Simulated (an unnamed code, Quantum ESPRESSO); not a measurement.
# Al(111) under a row of overlayers, part 4 of 7

Aim: how a monolayer of each of several elements shifts the work function of Al(111).

Quantum ESPRESSO 7.5; plane-wave DFT, PBE, GBRV ultrasoft pseudopotentials; geometry by the unnamed code with PAW datasets.

So far. Step 6 (SCF with pw.x, C overlayer): The covered face stands at 7.04 eV against 4.10 eV when clean. Step 6 (SCF with pw.x, C overlayer): Inside the slab this potential holds the local part of the pseudopotentials, which can be repulsive at the nuclei; only its value in the vacuum has a meaning of its own.

## (7) Projections on atomic orbitals, C overlayer

C.pdos.in reads:

```
&projwfc
  prefix = 'C.esm'
  outdir = './out'
  filpdos = 'C.pdos'
  Emin = -13.58
  Emax = -1.58
  DeltaE = 0.1
  ngauss = 0
  degauss = 0.01
/
```

Launch:

```bash
$ OMP_NUM_THREADS=1 mpirun -n 2 projwfc.x -in C.pdos.in > C.pdos.out
```

Numbers of over 12 decimals in the logs are rounded to 6 here.

Log:

```text
[banner, memory and clock lines left out]
Program PROJWFC v.7.5 starts

          URL

     ./out/C.esm.save/

     IMPORTANT: XC functional enforced from input :
     Exchange-correlation= PBE
                           (   1   4   3   4   0   0   0)
     Any further DFT definition will be discarded
     Please, verify this is what you really want

     negative rho (up, down):  2.533E-04 0.000E+00

     Gaussian broadening (read from input): ngauss,degauss=   0    0.010000

     Calling projwave ....

  Problem Sizes
  natomwfc =           24
  nbnd     =           14
  nkstot   =           19
  npwx     =         2948
  nkb      =           53

     Atomic states used for projection
     (read from pseudopotential files):

     state #   1: atom   1 (Al ), wfc  1 (l=0 m= 1)
     state #   2: atom   1 (Al ), wfc  2 (l=1 m= 1)
     state #   3: atom   1 (Al ), wfc  2 (l=1 m= 2)
     state #   4: atom   1 (Al ), wfc  2 (l=1 m= 3)
     state #   5: atom   2 (Al ), wfc  1 (l=0 m= 1)
     state #   6: atom   2 (Al ), wfc  2 (l=1 m= 1)
     state #   7: atom   2 (Al ), wfc  2 (l=1 m= 2)
     state #   8: atom   2 (Al ), wfc  2 (l=1 m= 3)
     state #   9: atom   3 (Al ), wfc  1 (l=0 m= 1)
     state #  10: atom   3 (Al ), wfc  2 (l=1 m= 1)
     state #  11: atom   3 (Al ), wfc  2 (l=1 m= 2)
     state #  12: atom   3 (Al ), wfc  2 (l=1 m= 3)
     state #  13: atom   4 (Al ), wfc  1 (l=0 m= 1)
     state #  14: atom   4 (Al ), wfc  2 (l=1 m= 1)
     state #  15: atom   4 (Al ), wfc  2 (l=1 m= 2)
     state #  16: atom   4 (Al ), wfc  2 (l=1 m= 3)
     state #  17: atom   5 (Al ), wfc  1 (l=0 m= 1)
     state #  18: atom   5 (Al ), wfc  2 (l=1 m= 1)
     state #  19: atom   5 (Al ), wfc  2 (l=1 m= 2)
     state #  20: atom   5 (Al ), wfc  2 (l=1 m= 3)
     state #  21: atom   6 (C  ), wfc  1 (l=0 m= 1)
     state #  22: atom   6 (C  ), wfc  2 (l=1 m= 1)
     state #  23: atom   6 (C  ), wfc  2 (l=1 m= 2)
     state #  24: atom   6 (C  ), wfc  2 (l=1 m= 3)

[... projections of each state ...]
Lowdin Charges:

     Atom #   1: total charge =   2.9513, s =  1.0387,
     Atom #   1: total charge =   2.9513, p =  1.9126, pz=  0.5675, px=  0.6726, py=  0.6726,
     Atom #   2: total charge =   2.9494, s =  0.9413,
     Atom #   2: total charge =   2.9494, p =  2.0081, pz=  0.6736, px=  0.6673, py=  0.6673,
     Atom #   3: total charge =   2.9592, s =  0.9251,
     Atom #   3: total charge =   2.9592, p =  2.0341, pz=  0.6904, px=  0.6719, py=  0.6719,
     Atom #   4: total charge =   2.9731, s =  0.9611,
     Atom #   4: total charge =   2.9731, p =  2.0120, pz=  0.6690, px=  0.6715, py=  0.6715,
     Atom #   5: total charge =   2.3971, s =  0.6657,
     Atom #   5: total charge =   2.3971, p =  1.7314, pz=  0.6158, px=  0.5578, py=  0.5578,
     Atom #   6: total charge =   4.4870, s =  1.4931,
     Atom #   6: total charge =   4.4870, p =  2.9938, pz=  1.0370, px=  0.9784, py=  0.9784,
     Spilling Parameter:   0.0149

Note: The following floating-point exceptions are signalling: IEEE_DIVIDE_BY_ZERO IEEE_UNDERFLOW_FLAG
Note: The following floating-point exceptions are signalling: IEEE_DIVIDE_BY_ZERO IEEE_UNDERFLOW_FLAG
```

Read from the output:

```
spilling of the projection : 0.0149
```

Projected DOS an atom over height of the atomic layer and energy from the Fermi level. Columns are the atomic layers from the bottom up.

Ten even steps from '0' (0.01 states/eV) to '9' (1.22 states/eV), each cell a mean:
```
432315
332417
332319
433319
433315
222228
212215
332425
323314
333223
122113
322312
322323
222223
122212
221322
112200
122200
222200
110100
122100
121200
```
Columns: height of the atomic layer (Å) from -5.25 to 5.25 (not evenly spaced); rows upwards: energy from the Fermi level (eV) from -8.00 to 1.30.

The atomic orbitals miss 1.5 % of the occupied states; for empty states the projections can miss much more.

## (8) Geometry from the unnamed code, N overlayer

Level of this step: plane-wave DFT, PBE, unnamed-code PAW (unnamed code).

System of this step: Al(111), 5 layers, one monolayer of N on fcc sites. The cell holds 6 atoms: 5 Al and 1 N. Cell: a = 2.864 Å, b = 2.864 Å, c = 28.353 Å, α = 90.0°, β = 90.0°, γ = 60.0°. It derives from Al. Vacuum lies along c.

input.yaml reads:

```yaml
crystal:
  lattice:
    - [2.8637824638, 0.0, 0.0]
    - [1.4318912319, 2.4801083646, 0.0]
    - [0.0, 0.0, 28.3530743609]
  atoms:
    - { symbol: Al, position: [0.6666666667, 0.6666666667, 0.2927372141] }
    - { symbol: Al, position: [0.0, 0.0, 0.3752068807] }
    - { symbol: Al, position: [0.3333333333, 0.3333333333, 0.4576765474] }
    - { symbol: Al, position: [0.6666666667, 0.6666666667, 0.540146214] }
    - { symbol: Al, position: [0.0, 0.0, 0.6226158806] }
    - { symbol: "N", position: [0.3333333333, 0.3333333333, 0.6570402925] }
kpoints:
  mp_grid: { grid: [12, 12, 1] }
hamiltonian:
  xc: pbe
scf:
  occupations: { method: fermi_dirac, width: 0.1 }
  convergence: { dr2_threshold: 1.0e-08 }
efield:
  axis: 3
  dipole_correction: true
  ramp_position: 0.97
  ramp_width: 0.04
relax:
  f_tol: 0.01
  constraints: [{ sites: [0, 1, 2] }]
output:
  write_potential: true
  write_density: true
  volumetric_format: npy
```

Launch:

```bash
$ dft run input.yaml --threads 2 --pin off --max-ram 4096MiB --backend cpu --events-out ev --progress --plain --runs-dir out
```

Log:

```text
[...]
Crystal: 6 atoms, lattice volume = 201.377 Å³
Basis set: ecut = 420 eV, 3959 PW (Γ), exchange–correlation on 40×40×384 points (8 copies of the dense FFT grid, shifted against one another)
Bands: 16, of which v1, the nominal top of the filled ones, is band 10 counted from 1 (9 counted from 0)
Symmetry: 6 space group operations
[...]
F+E_penalty+E_count = -3071.59116014 eV   max|allowed force component| = 1.468e-3 eV/Å
  atoms:
    - { symbol: Al, position: [0.666667, 0.666667, 0.292737] }
    - { symbol: Al, position: [0.0, 0.0, 0.375207] }
    - { symbol: Al, position: [0.333333, 0.333333, 0.4576765474] }
    - { symbol: Al, position: [0.666667, 0.666667, 0.540106] }
    - { symbol: Al, position: [0, 0, 0.648636] }
    - { symbol: N, position: [0.333333, 0.333333, 0.657041] }
[key lines of the parts left out:]
SCF converged after 6 iterations
Free energy (F): -3071.591160 eV
Fermi energy:    0.767967 eV
Dipole field:    D = -0.047517 V/Å  (p = -0.052881 e·Å, saw-weighted, corrected)
Work function:   Φ+ = 5.3542 eV   Φ− = 4.0070 eV
```

The job ended after 20 s (2 threads; peak memory 0.38 GiB).

The steps of the relaxation:

```
step  energy less that of the first step (eV)  largest force component (eV/Å)
   1                                   0.0000                          3.4662
   2                                  -0.3677                          2.8366
   3                                  -1.0910                          1.0453
   4                                  -1.1835                          0.3508
   5                                  -1.2019                          0.1054
   6                                  -1.2039                          0.0179
   7                                  -1.2040                          0.0018
   8                                  -1.2040                          0.0015
```

Forces are held to the 6 operations that the run works with; a distortion that breaks them can't arise in this run.

The atoms that moved most (Å):

```
atom     dx     dy     dz  length
 Al5  0.000  0.000  0.738   0.738
```

The relaxed structure:

```xyz
6
Lattice="2.8638 0.0000 0.0000 1.4319 2.4801 0.0000 0.0000 0.0000 28.3531" Properties=species:S:1:pos:R:3
Al    2.8638    1.6534    8.3000
Al    0.0000    0.0000   10.6383
Al    1.4319    0.8267   12.9765
Al    2.8638    1.6534   15.3137
Al    0.0000    0.0000   18.3908
N     1.4319    0.8267   18.6291
```

The relaxation lowers the energy by 201 meV an atom. Held were the atoms numbered 1, 2 and 3; the forces quoted are those on the free ones.

This step gave:

* free energy: -3071.5912 eV
* energy at zero smearing: -3071.5599 eV
* smearing term TS: 0.06252 eV
* Fermi energy: 0.7680 eV
* work function of the upper face: 5.354 eV
* work function of the lower face: 4.007 eV
* dipole along the normal: -0.05288 e·Å

(Continued in part 5 of 7.)

[Logs are printed without paths, hosts, clocks, repeated set-up lines and the standing remarks that a program may print on its own settings, such as how far it seeks lower states.]

[Hosts, paths, dates, database ids (printed as entryN), source tags and the programs' standing remarks are cut or masked in the printed files.]

[Maps of the electrostatic potential energy from the unnamed code leave out the sawtooth potential of an applied field or a dipole correction, so their vacuum need not be flat; planar profiles and work functions include it.]
